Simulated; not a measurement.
# What In2O (model cell, started as cuprite) distorts into, part 2 of 3

Aim: this structure of In2O (model cell, started as cuprite) is to be tested for unstable modes, and one is followed downhill.

DFT PBEsol, scalar-relativistic, plane waves, PAW.

So far, highest frequency on the path or at a solved wavevector (cm⁻¹): step 2 (phonons on a q mesh) 348. Also lowest frequency on the path (cm⁻¹): step 2 -209.

The structure was built from a prototype and need not be the compound's stable phase.

### 5. Energy along the mode, all amplitudes (two of the runs are shown above)

An imaginary frequency means negative curvature, so the energy should fall and then rise again as anharmonic terms take over.

This step gave:

```
depth at the lowest point sampled  : 8.595 meV/atom
largest atomic shift at that point : 0.22 Å
```

Table of energy from the parent by largest atomic shift:

| largest atomic shift (Å) | energy from the parent (meV/atom) |
| --- | --- |
| 0.000 | 0 |
| 0.040 | -0.671 |
| 0.080 | -2.50 |
| 0.140 | -6.13 |
| 0.220 | -8.60 |
| 0.320 | 2.97 |
| 0.450 | 66.9 |

Displacement at unit largest shift by atom:

| atom | x (Å) | y (Å) | z (Å) | size |
| --- | --- | --- | --- | --- |
| O1 | -0.707 | 0.707 | 0.000 | 1.000 |
| O2 | 0.707 | -0.707 | 0.000 | 1.000 |
| O3 | -0.707 | 0.707 | 0.000 | 1.000 |
| O4 | 0.707 | -0.707 | 0.000 | 1.000 |
| In5 | 0.053 | -0.053 | 0.000 | 0.075 |
| In6 | -0.053 | 0.053 | 0.000 | 0.075 |
| In7 | 0.053 | -0.053 | 0.000 | 0.075 |
| In8 | -0.053 | 0.053 | 0.000 | 0.075 |
| In9 | 0.000 | 0.000 | 0.000 | 0.000 |
| In10 | 0.000 | 0.000 | 0.000 | 0.000 |
| In11 | 0.000 | 0.000 | 0.000 | 0.000 |
| In12 | 0.000 | 0.000 | 0.000 | 0.000 |

The lowest of the steps tried is at 0.22 Å, 8.60 meV/atom below the parent; the bottom of the well need not coincide with a step.

### 6. Relaxation from the frozen mode

Starting from the lowest point found, all atoms and the cell are let go, so that strain and other modes of the same symmetry can join in.

input.yaml reads:

```yaml
crystal:
  lattice:
    - [5.0239327562, 0.0, 0.0]
    - [0.0, 5.0239327562, 0.0]
    - [0.0, 0.0, 10.0478655124]
  atoms:
    - { symbol: O, position: [-0.0309644853, 0.0309644853, 0.0] }
    - { symbol: O, position: [0.0309644853, -0.0309644853, 0.5] }
    - { symbol: O, position: [0.4690355147, 0.5309644853, 0.25] }
    - { symbol: O, position: [0.5309644853, 0.4690355147, 0.75] }
    - { symbol: In, position: [0.2523019292, 0.2476980708, 0.125] }
    - { symbol: In, position: [0.2476980708, 0.2523019292, 0.625] }
    - { symbol: In, position: [0.7523019292, 0.7476980708, 0.125] }
    - { symbol: In, position: [0.7476980708, 0.7523019292, 0.625] }
    - { symbol: In, position: [0.75, 0.25, 0.375] }
    - { symbol: In, position: [0.75, 0.25, 0.875] }
    - { symbol: In, position: [0.25, 0.75, 0.375] }
    - { symbol: In, position: [0.25, 0.75, 0.875] }
kpoints:
  mp_grid: { grid: [8, 8, 4] }
hamiltonian:
  xc: pbesol
scf:
  occupations: { method: methfessel_paxton, width: 0.2 }
output:
  forces: true
  stress: true
  eigenvalues: true
relax:
  adjacent_minimum: "off"
  f_tol: 0.002
  max_steps: 120
  cell: { stress_tol: 0.03 }
```

Command:

```bash
> dft run input.yaml --threads 8 --pin off --max-ram 14336MiB --backend cpu --events-out ev --progress --plain --runs-dir out
```

Numbers of over 12 decimals in the logs are rounded to 6 here.

The log of the run:

```text
[...]
Crystal: 12 atoms, lattice volume = 253.607 Å³
Basis set: ecut = 420 eV, 5013 PW (Γ), exchange–correlation on 72×72×144 points (8 copies of the dense FFT grid, shifted against one another)
Bands: 77, of which v1, the nominal top of the filled ones, is band 64 counted from 1 (63 counted from 0)
Symmetry: 8 space group operations
[...]
k-points: 63 of 256
[...]
SCF iter   1: F=—  HF=-46440.347363 eV  |F-HF|=—  |Δ(HF+E_count)|=         —  Δρ=1.25e-2  dr2=3.37e-1  ethr=1.77e-3  ⟨swp⟩=7.2  Hψ=18200  notcnv=0
[...]
SCF iter   8: F=-46440.268380 eV  HF=-46440.268380 eV  |F-HF|=8.09e-9  |Δ(HF+E_count)|=   1.13e-8  S|Δr|=    0.00e0  Δρ=2.12e-6  dr2=1.28e-8  ethr=7.81e-11  ⟨swp⟩=10.2  Hψ=20041  notcnv=0
SCF 1 converged in 8 iterations: F = -46440.268380 eV  dr2 = 1.28e-8
[...]
relax step   1: F+E_penalty+E_count = -46440.26838005 eV  Δ(F+E_penalty+E_count) = +0.000e0 eV  max|allowed force component| = 2.537e-1 eV/Å  Δτ_max = 0.0000 Å  P = +1.378 GPa  Ω = 253.607 Å³  (8 SCF iters, dr2 threshold 1.00e-7 eV, accepted)
Crystal: 12 atoms, lattice volume = 256.709 Å³
Basis set: ecut = 420 eV, 5029 PW (Γ), exchange–correlation on 72×72×144 points (8 copies of the dense FFT grid, shifted against one another)
[...]
SCF iter   6: F=-46440.434951 eV  HF=-46440.434951 eV  |F-HF|=1.27e-7  |Δ(HF+E_count)|=   3.68e-7  S|Δr|=    0.00e0  Δρ=1.16e-5  dr2=4.17e-7  ethr=9.37e-10  ⟨swp⟩=8.2  Hψ=19775  notcnv=0
SCF 2 converged in 6 iterations: F = -46440.434951 eV  dr2 = 4.17e-7
[...]
relax step   2: F+E_penalty+E_count = -46440.43495121 eV  Δ(F+E_penalty+E_count) = -1.666e-1 eV  max|allowed force component| = 2.740e-1 eV/Å  Δτ_max = 0.1233 Å  P = +0.331 GPa  Ω = 256.709 Å³  energy of the carried Pulay correction = -4.757e-3 eV  (6 SCF iters, dr2 threshold 1.20e-6 eV, accepted)
Crystal: 12 atoms, lattice volume = 253.732 Å³
Basis set: ecut = 420 eV, 4975 PW (Γ), exchange–correlation on 72×72×144 points (8 copies of the dense FFT grid, shifted against one another)
[...]
SCF iter   6: F=-46440.710664 eV  HF=-46440.710665 eV  |F-HF|=4.76e-7  |Δ(HF+E_count)|=   1.38e-6  S|Δr|=    0.00e0  Δρ=1.69e-5  dr2=1.18e-6  ethr=9.37e-10  ⟨swp⟩=8.8  Hψ=22157  notcnv=0
SCF 3 converged in 6 iterations: F = -46440.710664 eV  dr2 = 1.18e-6
relax step   3: F+E_penalty+E_count = -46440.71066421 eV  Δ(F+E_penalty+E_count) = -2.757e-1 eV  max|allowed force component| = 3.771e-1 eV/Å  Δτ_max = 0.1646 Å  P = +0.526 GPa  Ω = 253.732 Å³  energy of the carried Pulay correction = -1.932e-4 eV  (6 SCF iters, dr2 threshold 1.20e-6 eV, accepted)
[... from here on, the SCF cycles and remarks between the steps are left out ...]
relax step   4: F+E_penalty+E_count = -46441.10967721 eV  Δ(F+E_penalty+E_count) = -3.990e-1 eV  max|allowed force component| = 4.711e-1 eV/Å  Δτ_max = 0.1625 Å  P = +0.808 GPa  Ω = 249.484 Å³  energy of the carried Pulay correction = +6.414e-3 eV  (7 SCF iters, dr2 threshold 1.20e-6 eV, accepted)
relax step   5: F+E_penalty+E_count = -46441.51061611 eV  Δ(F+E_penalty+E_count) = -4.009e-1 eV  max|allowed force component| = 4.924e-1 eV/Å  Δτ_max = 0.1047 Å  P = +0.924 GPa  Ω = 246.150 Å³  energy of the carried Pulay correction = +1.168e-2 eV  (7 SCF iters, dr2 threshold 1.20e-6 eV, accepted)
relax step   6: F+E_penalty+E_count = -46441.89045712 eV  Δ(F+E_penalty+E_count) = -3.798e-1 eV  max|allowed force component| = 1.856e-1 eV/Å  Δτ_max = 0.1253 Å  P = -0.209 GPa  Ω = 249.990 Å³  energy of the carried Pulay correction = +5.622e-3 eV  (7 SCF iters, dr2 threshold 1.20e-6 eV, accepted)
relax step   7: F+E_penalty+E_count = -46441.98187317 eV  Δ(F+E_penalty+E_count) = -9.142e-2 eV  max|allowed force component| = 3.661e-1 eV/Å  Δτ_max = 0.1804 Å  P = +0.645 GPa  Ω = 240.128 Å³  energy of the carried Pulay correction = +2.137e-2 eV  (7 SCF iters, dr2 threshold 1.20e-6 eV, accepted)
relax step   8: F+E_penalty+E_count = -46442.32830051 eV  Δ(F+E_penalty+E_count) = -3.464e-1 eV  max|allowed force component| = 2.644e-1 eV/Å  Δτ_max = 0.1952 Å  P = +0.285 GPa  Ω = 244.822 Å³  energy of the carried Pulay correction = +1.379e-2 eV  (7 SCF iters, dr2 threshold 1.20e-6 eV, accepted)
relax step   9: F+E_penalty+E_count = -46442.72448694 eV  Δ(F+E_penalty+E_count) = -3.962e-1 eV  max|allowed force component| = 5.340e-1 eV/Å  Δτ_max = 0.1952 Å  P = -1.319 GPa  Ω = 244.687 Å³  energy of the carried Pulay correction = +1.401e-2 eV  (7 SCF iters, dr2 threshold 1.20e-6 eV, accepted)
relax step  10: F+E_penalty+E_count = -46443.27979651 eV  Δ(F+E_penalty+E_count) = -5.553e-1 eV  max|allowed force component| = 6.424e-1 eV/Å  Δτ_max = 0.1951 Å  P = -1.252 GPa  Ω = 238.089 Å³  energy of the carried Pulay correction = +2.470e-2 eV  (7 SCF iters, dr2 threshold 1.20e-6 eV, accepted)
relax step  11: F+E_penalty+E_count = -46443.80273226 eV  Δ(F+E_penalty+E_count) = -5.229e-1 eV  max|allowed force component| = 5.846e-1 eV/Å  Δτ_max = 0.1951 Å  P = -1.113 GPa  Ω = 231.381 Å³  energy of the carried Pulay correction = +3.587e-2 eV  (7 SCF iters, dr2 threshold 1.20e-6 eV, accepted)
relax step  12: F+E_penalty+E_count = -46444.09875195 eV  Δ(F+E_penalty+E_count) = -2.960e-1 eV  max|allowed force component| = 2.111e-1 eV/Å  Δτ_max = 0.1956 Å  P = +3.262 GPa  Ω = 217.070 Å³  energy of the carried Pulay correction = +6.077e-2 eV  (7 SCF iters, dr2 threshold 1.20e-6 eV, accepted)
relax step  13: F+E_penalty+E_count = -46443.92972522 eV  Δ(F+E_penalty+E_count) = +1.690e-1 eV  max|allowed force component| = 4.275e-1 eV/Å  Δτ_max = 0.1939 Å  P = -2.421 GPa  Ω = 229.904 Å³  energy of the carried Pulay correction = +3.837e-2 eV  (7 SCF iters, dr2 threshold 1.20e-6 eV, rejected (line search))
relax step  14: F+E_penalty+E_count = -46444.17763556 eV  Δ(F+E_penalty+E_count) = -7.888e-2 eV  max|allowed force component| = 6.468e-2 eV/Å  Δτ_max = 0.0525 Å  P = +0.255 GPa  Ω = 222.202 Å³  energy of the carried Pulay correction = +5.167e-2 eV  (11 SCF iters, accepted)
relax step  15: F+E_penalty+E_count = -46444.18327776 eV  Δ(F+E_penalty+E_count) = -5.642e-3 eV  max|allowed force component| = 4.455e-3 eV/Å  Δτ_max = 0.0113 Å  P = +0.071 GPa  Ω = 222.930 Å³  energy of the carried Pulay correction = +5.039e-2 eV  (5 SCF iters, dr2 threshold 1.20e-6 eV, accepted)
relax step  16: F+E_penalty+E_count = -46444.18297228 eV  Δ(F+E_penalty+E_count) = +3.055e-4 eV  max|allowed force component| = 1.408e-3 eV/Å  Δτ_max = 0.0010 Å  P = -0.002 GPa  Ω = 223.155 Å³  energy of the carried Pulay correction = +5.000e-2 eV  (5 SCF iters, dr2 threshold 4.32e-8 eV, accepted)
relax step  17: F+E_penalty+E_count = -46444.54781258 eV  Δ(F+E_penalty+E_count) = -3.648e-1 eV  max|allowed force component| = 6.615e-4 eV/Å  Δτ_max = 0.0000 Å  P = +1.762 GPa  Ω = 223.155 Å³  stress off target by 5.09e0 GPa  SCF on the basis re-selected at this cell (its energy is not comparable with the rows above)  (8 SCF iters)
relax step  18: F+E_penalty+E_count = -46444.74972615 eV  Δ(F+E_penalty+E_count) = -2.019e-1 eV  max|allowed force component| = 1.576e-2 eV/Å  Δτ_max = 0.0210 Å  P = +0.980 GPa  Ω = 225.075 Å³  energy of the carried Pulay correction = -3.680e-3 eV  (6 SCF iters, dr2 threshold 1.20e-6 eV, accepted)
relax step  19: F+E_penalty+E_count = -46444.80635480 eV  Δ(F+E_penalty+E_count) = -5.663e-2 eV  max|allowed force component| = 2.117e-2 eV/Å  Δτ_max = 0.0165 Å  P = +0.155 GPa  Ω = 227.118 Å³  energy of the carried Pulay correction = -7.510e-3 eV  (6 SCF iters, dr2 threshold 1.20e-6 eV, accepted)
relax step  20: F+E_penalty+E_count = -46444.80826779 eV  Δ(F+E_penalty+E_count) = -1.913e-3 eV  max|allowed force component| = 1.364e-2 eV/Å  Δτ_max = 0.0029 Å  P = -0.003 GPa  Ω = 227.790 Å³  energy of the carried Pulay correction = -8.682e-3 eV  (4 SCF iters, dr2 threshold 4.41e-7 eV, accepted)
relax step  21: F+E_penalty+E_count = -46444.80825186 eV  Δ(F+E_penalty+E_count) = +1.593e-5 eV  max|allowed force component| = 4.119e-4 eV/Å  Δτ_max = 0.0023 Å  P = +0.004 GPa  Ω = 227.867 Å³  energy of the carried Pulay correction = -8.814e-3 eV  (6 SCF iters, dr2 threshold 1.16e-8 eV, accepted)
relax step  22: F+E_penalty+E_count = -46444.83699957 eV  Δ(F+E_penalty+E_count) = -2.875e-2 eV  max|allowed force component| = 1.191e-3 eV/Å  Δτ_max = 0.0000 Å  P = +0.153 GPa  Ω = 227.867 Å³  stress off target by 4.60e-1 GPa  SCF on the basis re-selected at this cell (its energy is not comparable with the rows above)  (7 SCF iters)
relax step  23: F+E_penalty+E_count = -46444.83832713 eV  Δ(F+E_penalty+E_count) = -1.328e-3 eV  max|allowed force component| = 2.368e-3 eV/Å  Δτ_max = 0.0026 Å  P = +0.036 GPa  Ω = 228.246 Å³  energy of the carried Pulay correction = -6.926e-4 eV  (4 SCF iters, dr2 threshold 5.29e-7 eV, accepted)
relax step  24: F+E_penalty+E_count = -46444.83807414 eV  Δ(F+E_penalty+E_count) = +2.530e-4 eV  max|allowed force component| = 1.760e-3 eV/Å  Δτ_max = 0.0010 Å  P = +0.003 GPa  Ω = 228.409 Å³  energy of the carried Pulay correction = -9.785e-4 eV  (5 SCF iters, dr2 threshold 9.09e-9 eV, accepted)
[...]
SCF iter   5: F=-46444.839203 eV  HF=-46444.839203 eV  |F-HF|=1.46e-11  |Δ(HF+E_count)|=  2.91e-11  S|Δr|=    0.00e0  Δρ=8.08e-8  dr2=2.39e-11  ethr=1.00e-12  ⟨swp⟩=6.5  Hψ=17125  notcnv=0
SCF 25 converged in 5 iterations: F = -46444.839203 eV  dr2 = 2.39e-11
relax step  25: F+E_penalty+E_count = -46444.83920323 eV  Δ(F+E_penalty+E_count) = -1.129e-3 eV  max|allowed force component| = 1.783e-3 eV/Å  Δτ_max = 0.0000 Å  P = +0.004 GPa  Ω = 228.409 Å³  stress off target by 2.38e-2 GPa  SCF on the basis re-selected at this cell (its energy is not comparable with the rows above)  (5 SCF iters)
[...]
SCF converged after 5 iterations
[...]
Free energy (F): -46444.839203 eV
[...]
Internal energy: -46444.840155 eV  (E = F + TS)
E sigma→0 (E₀):  -46444.839441 eV
Entropy (-TS):   0.000952 eV (0.079 meV/atom)
Fermi energy:    10.246592 eV
[...]
--- Forces (eV/Å), atoms counted from 1 ---
  atom   1  O     -0.00056687     0.00056687    -0.00001337
  atom   2  O      0.00056687    -0.00056687    -0.00001337
  atom   3  O     -0.00056687     0.00056687     0.00001337
  atom   4  O      0.00056687    -0.00056687     0.00001337
  atom   5  In     0.00178287    -0.00178287     0.00000000
  atom   6  In    -0.00178287     0.00178287     0.00000000
  atom   7  In     0.00178287    -0.00178287     0.00000000
  atom   8  In    -0.00178287     0.00178287     0.00000000
  atom   9  In     0.00000000    -0.00000000     0.00000000
  atom  10  In     0.00000000     0.00000000     0.00000000
  atom  11  In    -0.00000000     0.00000000     0.00000000
  atom  12  In    -0.00000000    -0.00000000     0.00000000
  max |Σ_I F_I| component: 3.47e-18 eV/Å
--- Stress (GPa, compression-positive) ---
        0.010530      -0.013314       0.000000
       -0.013314       0.010530       0.000000
        0.000000       0.000000      -0.008396
  P = ⅓ Tr σ = 0.0042 GPa (0.042 kbar)
--- Band table (eV; the first three rows and the last of 63) ---
  k-point 0: bands = [... 60 lower, 9.1456, 9.3438, 9.9182, 10.5471, 10.6527, 10.7612, 10.8470, 11.8941, ... 9 higher]
  k-point 1: bands = [... 60 lower, 8.9139, 9.6303, 9.9270, 10.0544, 10.3557, 10.8689, 10.9581, 11.9182, ... 9 higher]
  k-point 2: bands = [... 60 lower, 8.7895, 8.7895, 10.0429, 10.0429, 10.8168, 10.8168, 11.3248, 11.3248, ... 9 higher]
  k-point 62: bands = [... 60 lower, 8.4247, 8.4247, 8.5732, 8.5732, 11.2728, 11.2728, 12.0169, 12.0169, ... 9 higher]
--- Relaxed structure (22 steps of the walk, 21 accepted, 3 SCFs on fresh bases) ---
  F+E_penalty+E_count = -46444.83920323 eV   max|allowed force component| = 1.783e-3 eV/Å   (the final SCF, on the basis selected at the relaxed cell)
  cell:  # Å, volume = 228.4092 Å³
    - [5.595292, -1.058918, 0.0]
    - [-1.058918, 5.595292, 0.0]
    - [0.0, 0.0, 7.566727]
  atoms:
    - { symbol: O, position: [-0.109222, 0.109222, 0.125000] }
    - { symbol: O, position: [0.109222, -0.109222, 0.625000] }
    - { symbol: O, position: [0.390778, 0.609222, 0.125000] }
    - { symbol: O, position: [0.609222, 0.390778, 0.625000] }
    - { symbol: In, position: [0.296089, 0.203911, 0.125] }
    - { symbol: In, position: [0.203911, 0.296089, 0.625000] }
    - { symbol: In, position: [0.796089, 0.703911, 0.125] }
    - { symbol: In, position: [0.703911, 0.796089, 0.625000] }
    - { symbol: In, position: [0.75, 0.25, 0.375] }
    - { symbol: In, position: [0.75, 0.25, 0.875000] }
    - { symbol: In, position: [0.25, 0.75, 0.375] }
    - { symbol: In, position: [0.25, 0.75, 0.875000] }
```

It took 2.6 min on 8 threads of Intel Xeon Platinum 8488C (Sapphire Rapids), shared host; peak memory 1.8 GiB.

Relaxation path (22 of 25):

| step | energy less that of the first step (eV) | largest force component (eV/Å) | pressure (GPa) | volume (Å³) |
| --- | --- | --- | --- | --- |
| 1 | 0.0000 | 0.2537 | 1.38 | 253.61 |
| 2 | -0.1666 | 0.2740 | 0.33 | 256.71 |
| 3 | -0.4423 | 0.3771 | 0.53 | 253.73 |
| 4 | -0.8413 | 0.4711 | 0.81 | 249.48 |
| 6 | -1.6221 | 0.1856 | -0.21 | 249.99 |
| 7 | -1.7135 | 0.3661 | 0.64 | 240.13 |
| 8 | -2.0599 | 0.2644 | 0.29 | 244.82 |
| 9 | -2.4561 | 0.5340 | -1.32 | 244.69 |
| 10 | -3.0114 | 0.6424 | -1.25 | 238.09 |
| 11 | -3.5344 | 0.5846 | -1.11 | 231.38 |
| 12 | -3.8304 | 0.2111 | 3.26 | 217.07 |
| 14 | -3.9093 | 0.0647 | 0.26 | 222.20 |
| 15 | -3.9149 | 0.0045 | 0.07 | 222.93 |
| 16 | -3.9146 | 0.0014 | 0.00 | 223.15 |
| 17* | -4.2794 | 0.0007 | 1.76 | 223.15 |
| 18 | -4.4813 | 0.0158 | 0.98 | 225.08 |
| 19 | -4.5380 | 0.0212 | 0.16 | 227.12 |
| 20 | -4.5399 | 0.0136 | 0.00 | 227.79 |
| 22* | -4.5686 | 0.0012 | 0.15 | 227.87 |
| 23 | -4.5699 | 0.0024 | 0.04 | 228.25 |
| 24 | -4.5697 | 0.0018 | 0.00 | 228.41 |
| 25* | -4.5708 | 0.0018 | 0.00 | 228.41 |

Relaxation steps marked * repeat the geometry before them on a plane-wave basis chosen anew for their cell, so energy and pressure can jump there. Other such steps can lie between the rows shown. Relaxation step 13 was tried and not accepted.

Forces are held to the 8 operations that the run works with; a distortion that breaks them can't arise in this run.

| cell as run | before | after | change |
| --- | --- | --- | --- |
| a (Å) | 5.024 | 5.695 | +13.3 % |
| b (Å) | 5.024 | 5.695 | +13.3 % |
| c (Å) | 10.048 | 7.567 | -24.7 % |
| γ (°) | 90.00 | 111.43 | +23.8 % |
| volume (Å³/atom) | 21.13 | 19.03 | -9.9 % |

The atoms that moved most (Å, as changes of fractional coordinates times the final cell):

| atom | dx | dy | dz | length |
| --- | --- | --- | --- | --- |
| O1 | -0.521 | 0.521 | 0.946 | 1.199 |
| O3 | -0.521 | 0.521 | -0.946 | 1.199 |
| O2 | 0.521 | -0.521 | 0.946 | 1.199 |
| O4 | 0.521 | -0.521 | -0.946 | 1.199 |
| In8 | -0.291 | 0.291 | 0.000 | 0.412 |
| In7 | 0.291 | -0.291 | 0.000 | 0.412 |
| In6 | -0.291 | 0.291 | 0.000 | 0.412 |
| In5 | 0.291 | -0.291 | 0.000 | 0.412 |

Final coordinates:

```
O In
1.0
     5.59529   -1.05892    0.00000
    -1.05892    5.59529    0.00000
     0.00000    0.00000    7.56673
O In
4 8
Direct
  0.89078 0.10922 0.12500
  0.10922 0.89078 0.62500
  0.39078 0.60922 0.12500
  0.60922 0.39078 0.62500
  0.29609 0.20391 0.12500
  0.20391 0.29609 0.62500
  0.79609 0.70391 0.12500
  0.70391 0.79609 0.62500
  0.75000 0.25000 0.37500
  0.75000 0.25000 0.87500
  0.25000 0.75000 0.37500
  0.25000 0.75000 0.87500
```

Numbers from this step:

```yaml
pressure: 0.004221 GPa
volume_per_atom: 19.03 Å³
```

The distorted start has space group Cmce; the relaxation ends in Pmma.

(Part 2 of 3 ends here.)

[Logs are printed without paths, hosts, clocks, repeated set-up lines and the standing remarks that a program may print on its own settings, such as how far it seeks lower states.]

[Hosts, paths, dates, database ids (printed as entryN), source tags and the programs' standing remarks are cut or masked in the printed files.]
